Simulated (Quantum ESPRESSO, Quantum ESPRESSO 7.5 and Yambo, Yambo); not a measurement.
**A GW chain in Yambo: TeWS (2H monolayer (Janus))**

How does a plane-wave GW calculation on TeWS (2H monolayer (Janus)) run from the first input to the gap?

Calculated with Quantum ESPRESSO 7.5 and Yambo 5.3.0; PBE and many-body steps on it, plane waves.

### Step 1. The structure

The cell holds 3 atoms: 1 W, 1 S and 1 Te. Its edges and angles: a = 3.368 Å, b = 3.368 Å, c = 16.000 Å, α = 90.0°, β = 90.0°, γ = 120.0°. Vacuum lies along c.

The structure was relaxed with PBE. The runs that relaxed it are not among those shown. Spin-orbit coupling is left out unless a step names it.

### Step 2. Ground state

This step: Quantum ESPRESSO 7.5; DFT, PBE, plane waves, norm-conserving pseudopotentials.

The ground-state density comes first.

Input file pw.in:

```
&control
  calculation = 'scf'
  prefix = 'x'
  outdir = 'o'
  pseudo_dir = 'pseudo'
/
&system
  ibrav = 0
  nat = 3
  ntyp = 3
  ecutwfc = 88.0
  nbnd = 27
  force_symmorphic = .true.
/
&electrons
  conv_thr = 1e-10
  electron_maxstep = 80
  mixing_beta = 0.5
/
ATOMIC_SPECIES
  W 183.84 W.upf
  S 32.06 S.upf
  Te 127.6 Te.upf
CELL_PARAMETERS angstrom
  3.3682708720 -0.0000000000 0.0000000000
  -1.6841354360 2.9170081420 0.0000000000
  0.0000000000 0.0000000000 16.0000000000
ATOMIC_POSITIONS crystal
  W 0.3333333333 0.6666666667 0.5091082976
  S 0.6666666667 0.3333333333 0.6015853731
  Te 0.6666666667 0.3333333333 0.3893063293
K_POINTS automatic
  12 12 1 0 0 0
```

The run is started by

```bash
$ OMP_NUM_THREADS=1 mpirun -n 4 pw.x -nk 4 -in pw.in > pw.out
```

What it wrote:

```text
Program PWSCF v.7.5 starts

     This program is part of the open-source Quantum ESPRESSO suite
     for quantum simulation of materials; please cite
         "P. Giannozzi et al., J. Phys.:Condens. Matter 21 395502 (2009);
         "P. Giannozzi et al., J. Phys.:Condens. Matter 29 465901 (2017);
         "P. Giannozzi et al., J. Chem. Phys. 152 154105 (2020);
     in publications or presentations arising from this work. More details at
     Message from routine setup:
     using ibrav=0 with symmetry is DISCOURAGED, use correct ibrav instead

     G-vector sticks info

     bravais-lattice index     =            0
     lattice parameter (alat)  =       6.3651  a.u.
     unit-cell volume          =    1060.8677 (a.u.)^3
     number of atoms/cell      =            3
     number of atomic types    =            3
     number of electrons       =        44.00
     number of Kohn-Sham states=           27
     kinetic-energy cutoff     =      88.0000  Ry
     charge density cutoff     =     352.0000  Ry
     scf convergence threshold =      1.0E-10
     mixing beta               =       0.5000
     number of iterations used =            8  plain     mixing
     Exchange-correlation= PBE
                           (   1   4   3   4   0   0   0)

     celldm(1)=   6.365109  celldm(2)=   0.000000  celldm(3)=   0.000000
     celldm(4)=   0.000000  celldm(5)=   0.000000  celldm(6)=   0.000000

     crystal axes: (cart. coord. in units of alat)
               a(1) = (   1.000000  -0.000000   0.000000 )
               a(2) = (  -0.500000   0.866025   0.000000 )
               a(3) = (   0.000000   0.000000   4.750212 )

     reciprocal axes: (cart. coord. in units 2 pi/alat)
               b(1) = (  1.000000  0.577350 -0.000000 )
               b(2) = (  0.000000  1.154701 -0.000000 )
               b(3) = ( -0.000000 -0.000000  0.210517 )
     Pseudo is Norm-conserving + core correction, Zval = 14.0
     Generated using ONCVPSP code by D. R. Hamann
     Using radial grid of 1396 points,  8 beta functions with:
     Pseudo is Norm-conserving + core correction, Zval =  6.0
     Generated using ONCVPSP code by D. R. Hamann
     Using radial grid of 1146 points,  6 beta functions with:
     Pseudo is Norm-conserving + core correction, Zval = 24.0
     Generated using ONCVPSP code by D. R. Hamann
     Using radial grid of 1294 points,  8 beta functions with:
     W                14.00   183.84000     W ( 1.00)
     S                 6.00    32.06000     S ( 1.00)
     Te               24.00   127.60000     Te( 1.00)

      6 Sym. Ops. (no inversion) found

   Cartesian axes

     site n.     atom                  positions (alat units)
         1        W      tau(   1) = (  -0.0000000   0.5773503   2.4183722  )
         2        S      tau(   2) = (   0.5000000   0.2886751   2.8576579  )
         3        Te     tau(   3) = (   0.5000000   0.2886751   1.8492875  )

     number of k points=    19
                       cart. coord. in units 2pi/alat
        k(    1) = (   0.0000000   0.0000000   0.0000000), wk =   0.0138889
        k(    2) = (   0.0000000   0.0962250   0.0000000), wk =   0.0833333
        k(    3) = (   0.0000000   0.1924501   0.0000000), wk =   0.0833333
        k(    4) = (   0.0000000   0.2886751   0.0000000), wk =   0.0833333
        k(    5) = (   0.0000000   0.3849002   0.0000000), wk =   0.0833333
        k(    6) = (   0.0000000   0.4811252   0.0000000), wk =   0.0833333
        k(    7) = (   0.0000000  -0.5773503   0.0000000), wk =   0.0416667
        k(    8) = (   0.0833333   0.1443376   0.0000000), wk =   0.0833333
        k(    9) = (   0.0833333   0.2405626   0.0000000), wk =   0.1666667
        k(   10) = (   0.0833333   0.3367877   0.0000000), wk =   0.1666667
     [... 7 further rows ...]
        k(   18) = (   0.2500000   0.5292377   0.0000000), wk =   0.1666667
        k(   19) = (   0.3333333   0.5773503   0.0000000), wk =   0.0277778

     Dense  grid:   118015 G-vectors     FFT dimensions: (  40,  40, 192)

     Initial potential from superposition of free atoms

     starting charge      43.9992, renormalised to      44.0000
     Starting wfcs are   27 randomized atomic wfcs

     per-process dynamical memory:   110.3 Mb

     Self-consistent Calculation

     iteration #  1     ecut=    88.00 Ry     beta= 0.50

     Threshold (ethr) on eigenvalues was too large:
     Diagonalizing with lowered threshold

     total energy              =    -734.76768668 Ry
     estimated scf accuracy    <       0.19135629 Ry

     iteration #  2     ecut=    88.00 Ry     beta= 0.50

     total energy              =    -734.69162407 Ry
     estimated scf accuracy    <       1.42251777 Ry

     iteration #  3     ecut=    88.00 Ry     beta= 0.50

     total energy              =    -734.85383605 Ry
     estimated scf accuracy    <       0.01360761 Ry

     iteration #  4     ecut=    88.00 Ry     beta= 0.50

     total energy              =    -734.85520367 Ry
     estimated scf accuracy    <       0.00125656 Ry

     iteration #  5     ecut=    88.00 Ry     beta= 0.50

     total energy              =    -734.85528953 Ry
     estimated scf accuracy    <       0.00124625 Ry

     iteration #  6     ecut=    88.00 Ry     beta= 0.50

     total energy              =    -734.85549435 Ry
     estimated scf accuracy    <       0.00006807 Ry

     iteration #  7     ecut=    88.00 Ry     beta= 0.50

     total energy              =    -734.85550414 Ry
     estimated scf accuracy    <       0.00000221 Ry

     iteration #  8     ecut=    88.00 Ry     beta= 0.50

     total energy              =    -734.85550493 Ry
     estimated scf accuracy    <       0.00000028 Ry

     iteration #  9     ecut=    88.00 Ry     beta= 0.50

     total energy              =    -734.85550499 Ry
     estimated scf accuracy    <       0.00000006 Ry

     iteration # 10     ecut=    88.00 Ry     beta= 0.50

     total energy              =    -734.85550500 Ry
     estimated scf accuracy    <          1.6E-09 Ry

     iteration # 11     ecut=    88.00 Ry     beta= 0.50

     total energy              =    -734.85550500 Ry
     estimated scf accuracy    <          3.2E-10 Ry

     iteration # 12     ecut=    88.00 Ry     beta= 0.50

     total energy              =    -734.85550500 Ry
     estimated scf accuracy    <          2.9E-10 Ry

     iteration # 13     ecut=    88.00 Ry     beta= 0.50

     End of self-consistent calculation

          k = 0.0000 0.0000 0.0000 ( 14851 PWs)   bands (ev):

  -157.1712-107.2222-107.2222-107.1557 -71.8029 -36.0246 -35.9275 -35.9275
   -34.5257 -34.5257 -34.4571 -34.4549 -34.4549 -11.7305 -10.3694  -3.6760
    -0.5611  -0.5611  -0.3189   1.4256   1.4256   2.3928   4.9979   4.9979
     5.9501   5.9501   6.1430

          k = 0.0000 0.0962 0.0000 ( 14845 PWs)   bands (ev):

  -157.1712-107.2222-107.2222-107.1557 -71.8024 -36.0240 -35.9391 -35.9305
   -34.5257 -34.5237 -34.4558 -34.4548 -34.4545 -11.6332 -10.3033  -3.5570
    -0.9076  -0.5208  -0.1931   1.2259   1.3291   2.3451   4.8791   5.0692
     5.3394   5.8462   6.3710

          k = 0.0000 0.1925 0.0000 ( 14839 PWs)   bands (ev):

  -157.1712-107.2223-107.2222-107.1557 -71.8011 -36.0228 -35.9703 -35.9387
   -34.5256 -34.5178 -34.4554 -34.4544 -34.4508 -11.3607 -10.1041  -3.2261
    -1.4817  -0.4596  -0.2994   0.7544   1.1741   2.0895   4.3502   4.9592
     4.9772   5.8716   6.7577

          k = 0.0000 0.2887 0.0000 ( 14812 PWs)   bands (ev):

     [... further k-points ...]

     highest occupied, lowest unoccupied level (ev):     2.3928    3.6170

!    total energy              =    -734.85550500 Ry
     estimated scf accuracy    <          3.3E-11 Ry

     The total energy is the sum of the following terms:
     one-electron contribution =   -2175.16636972 Ry
     hartree contribution      =    1068.38453449 Ry
     xc contribution           =    -111.85314786 Ry
     ewald contribution        =     483.77947808 Ry

     convergence has been achieved in  13 iterations

     XML data file, charge density, pseudopotentials, collected wavefunctions

=------------------------------------------------------------------------------=
   JOB DONE.
=------------------------------------------------------------------------------=
```

The job ended after 41 s (4 MPI ranks of Arm Neoverse V2, shared host; peak memory 0.7 GiB).

Numbers from this step:

```yaml
total_energy: -9998.2185 eV
gap: 1.224 eV
k_of_the_valence_top: 0, 0, 0
k_of_the_conduction_bottom: 0.3333, 0.3333, 0
least_direct_gap: 1.541 eV
```

The gap is indirect, with the least direct gap 0.32 eV higher.

### Step 3. Bands along the symmetry lines

The cheap functional maps the bands first; the places of the edges decide which points the dearer methods must see.

Input file pw.in:

```
&control
  calculation = 'bands'
  prefix = 'x'
  outdir = 'o'
  pseudo_dir = 'pseudo'
/
&system
  ibrav = 0
  nat = 3
  ntyp = 3
  ecutwfc = 88.0
  nbnd = 28
  force_symmorphic = .true.
/
&electrons
  conv_thr = 1e-9
  electron_maxstep = 80
  diago_full_acc = .true.
  diago_thr_init = 5e-6
/
ATOMIC_SPECIES
  W 183.84 W.upf
  S 32.06 S.upf
  Te 127.6 Te.upf
CELL_PARAMETERS angstrom
  3.3682708720 -0.0000000000 0.0000000000
  -1.6841354360 2.9170081420 0.0000000000
  0.0000000000 0.0000000000 16.0000000000
ATOMIC_POSITIONS crystal
  W 0.3333333333 0.6666666667 0.5091082976
  S 0.6666666667 0.3333333333 0.6015853731
  Te 0.6666666667 0.3333333333 0.3893063293
K_POINTS crystal
  25
  0.00000000 0.00000000 0.00000000 1
  0.06250000 0.00000000 0.00000000 1
  0.12500000 0.00000000 0.00000000 1
  0.18750000 0.00000000 0.00000000 1
  0.25000000 0.00000000 0.00000000 1
  0.31250000 0.00000000 0.00000000 1
  0.37500000 0.00000000 0.00000000 1
  0.43750000 0.00000000 0.00000000 1
  0.50000000 0.00000000 0.00000000 1
  0.47916667 0.04166667 0.00000000 1
  0.45833333 0.08333333 0.00000000 1
  0.43750000 0.12500000 0.00000000 1
  0.41666666 0.16666666 0.00000000 1
  0.39583333 0.20833333 0.00000000 1
  0.37500000 0.25000000 0.00000000 1
  0.35416666 0.29166666 0.00000000 1
  0.33333333 0.33333333 0.00000000 1
  0.29166666 0.29166666 0.00000000 1
  0.25000000 0.25000000 0.00000000 1
  0.20833333 0.20833333 0.00000000 1
  0.16666666 0.16666666 0.00000000 1
  0.12500000 0.12500000 0.00000000 1
  0.08333333 0.08333333 0.00000000 1
  0.04166667 0.04166667 0.00000000 1
  0.00000000 0.00000000 0.00000000 1
```

What it wrote:

```text
[banner, memory and clock lines left out]
Program PWSCF v.7.5 starts

     Atomic positions and unit cell read from directory:
     o/x.save/

     Message from routine setup:
     using ibrav=0 with symmetry is DISCOURAGED, use correct ibrav instead

     G-vector sticks info

     bravais-lattice index     =            0
     lattice parameter (alat)  =       6.3651  a.u.
     unit-cell volume          =    1060.8677 (a.u.)^3
     number of atoms/cell      =            3
     number of atomic types    =            3
     number of electrons       =        44.00
     number of Kohn-Sham states=           28
     kinetic-energy cutoff     =      88.0000  Ry
     charge density cutoff     =     352.0000  Ry
     Exchange-correlation= PBE
                           (   1   4   3   4   0   0   0)

     celldm(1)=   6.365109  celldm(2)=   0.000000  celldm(3)=   0.000000
     celldm(4)=   0.000000  celldm(5)=   0.000000  celldm(6)=   0.000000

     crystal axes: (cart. coord. in units of alat)
               a(1) = (   1.000000  -0.000000   0.000000 )
               a(2) = (  -0.500000   0.866025   0.000000 )
               a(3) = (   0.000000   0.000000   4.750212 )

     reciprocal axes: (cart. coord. in units 2 pi/alat)
               b(1) = (  1.000000  0.577350 -0.000000 )
               b(2) = (  0.000000  1.154701 -0.000000 )
               b(3) = ( -0.000000 -0.000000  0.210517 )
     Pseudo is Norm-conserving + core correction, Zval = 14.0
     Generated using ONCVPSP code by D. R. Hamann
     Using radial grid of 1396 points,  8 beta functions with:
     Pseudo is Norm-conserving + core correction, Zval =  6.0
     Generated using ONCVPSP code by D. R. Hamann
     Using radial grid of 1146 points,  6 beta functions with:
     Pseudo is Norm-conserving + core correction, Zval = 24.0
     Generated using ONCVPSP code by D. R. Hamann
     Using radial grid of 1294 points,  8 beta functions with:
     W                14.00   183.84000     W ( 1.00)
     S                 6.00    32.06000     S ( 1.00)
     Te               24.00   127.60000     Te( 1.00)

      6 Sym. Ops. (no inversion) found

   Cartesian axes

     site n.     atom                  positions (alat units)
         1        W      tau(   1) = (  -0.0000000   0.5773503   2.4183722  )
         2        S      tau(   2) = (   0.5000000   0.2886751   2.8576579  )
         3        Te     tau(   3) = (   0.5000000   0.2886751   1.8492875  )

     number of k points=    25
                       cart. coord. in units 2pi/alat
        k(    1) = (   0.0000000   0.0000000   0.0000000), wk =   0.0800000
        k(    2) = (   0.0625000   0.0360844   0.0000000), wk =   0.0800000
        k(    3) = (   0.1250000   0.0721688   0.0000000), wk =   0.0800000
[...]
[... 13 further rows ...]
        k(   24) = (   0.0416667   0.0721688   0.0000000), wk =   0.0800000
        k(   25) = (   0.0000000   0.0000000   0.0000000), wk =   0.0800000

     Dense  grid:   118015 G-vectors     FFT dimensions: (  40,  40, 192)

     The potential is recalculated from file :
     o/x.save/charge-density

     Starting wfcs are   27 randomized atomic wfcs +    1 random wfcs

     Band Structure Calculation

     End of band structure calculation

          k = 0.0000 0.0000 0.0000 ( 14851 PWs)   bands (ev):

  -157.1712-107.2222-107.2222-107.1557 -71.8029 -36.0246 -35.9275 -35.9275
   -34.5257 -34.5257 -34.4570 -34.4549 -34.4549 -11.7305 -10.3694  -3.6760
    -0.5612  -0.5612  -0.3190   1.4256   1.4256   2.3928   4.9979   4.9979
     5.9501   5.9501   6.1431   7.4044

          k = 0.0625 0.0361 0.0000 ( 14869 PWs)   bands (ev):

  -157.1712-107.2222-107.2222-107.1557 -71.8026 -36.0242 -35.9341 -35.9292
   -34.5258 -34.5246 -34.4563 -34.4549 -34.4549 -11.6754 -10.3322  -3.6087
[...]
5.5562   5.8830   6.2976   7.5193

          k = 0.1250 0.0722 0.0000 ( 14841 PWs)   bands (ev):

  -157.1712-107.2223-107.2222-107.1557 -71.8018 -36.0234 -35.9527 -35.9341
[...]
5.0725   5.8107   6.5448   7.7334

[...]
k = 0.0417 0.0722 0.0000 ( 14841 PWs)   bands (ev):

  -157.1712-107.2222-107.2222-107.1557 -71.8025 -36.0241 -35.9362 -35.9298
[...]
5.4650   5.8567   6.3324   7.5442

          k = 0.0000 0.0000 0.0000 ( 14851 PWs)   bands (ev):

  -157.1712-107.2222-107.2222-107.1557 -71.8029 -36.0246 -35.9275 -35.9275
   -34.5257 -34.5257 -34.4570 -34.4549 -34.4549 -11.7305 -10.3694  -3.6760
    -0.5612  -0.5612  -0.3190   1.4256   1.4256   2.3928   4.9979   4.9979
     5.9501   5.9501   6.1431   7.4014

     XML data file, pseudopotentials, collected wavefunctions
```

Run time: 13 s. Hardware: 4 MPI ranks; peak memory 0.52 GiB; 54 s of CPU time.

This step gave:

```
gap                        : 1.224 eV
k of the valence top       : 0, 0, 0
k of the conduction bottom : 0.3333, 0.3333, 0
least direct gap           : 1.541 eV
```

The gap is 1.224 eV, as in the run before at this level.

The electronic bands at the labelled points (eV, zero at the top of the highest filled band):

```
  point  band 19  band 20  band 21  band 22  band 23  band 24  band 25  band 26
      Γ    -2.71    -0.97    -0.97     0.00     2.61     2.61     3.56     3.56
halfway    -2.90    -2.01    -1.21    -0.76     1.52     2.27     2.85     3.74
      M    -3.27    -2.21    -0.98    -0.81     2.06     2.08     3.02     4.07
halfway    -3.48    -2.72    -2.15    -0.45     1.69     2.47     3.07     3.54
      K    -3.71    -3.49    -2.22    -0.32     1.22     2.39     3.22     4.64
halfway    -3.27    -2.02    -1.73    -0.55     1.30     2.11     2.65     3.84
      Γ    -2.71    -0.97    -0.97     0.00     2.61     2.61     3.56     3.56
```

(Part 1 of 3 ends here.)

[Paths, hosts, dates, memory and timing lines, banners, echoed tables and standing remarks are left out of the program output.]

[Logs are printed without paths, hosts, clocks, repeated set-up lines and the standing remarks that a program may print on its own settings, such as how far it seeks lower states.]

[Runs of the session that timed out or met a known fault of the program may be left out.]

[Hosts, paths, dates, database ids (printed as entryN), source tags and the programs' standing remarks are cut or masked in the printed files.]
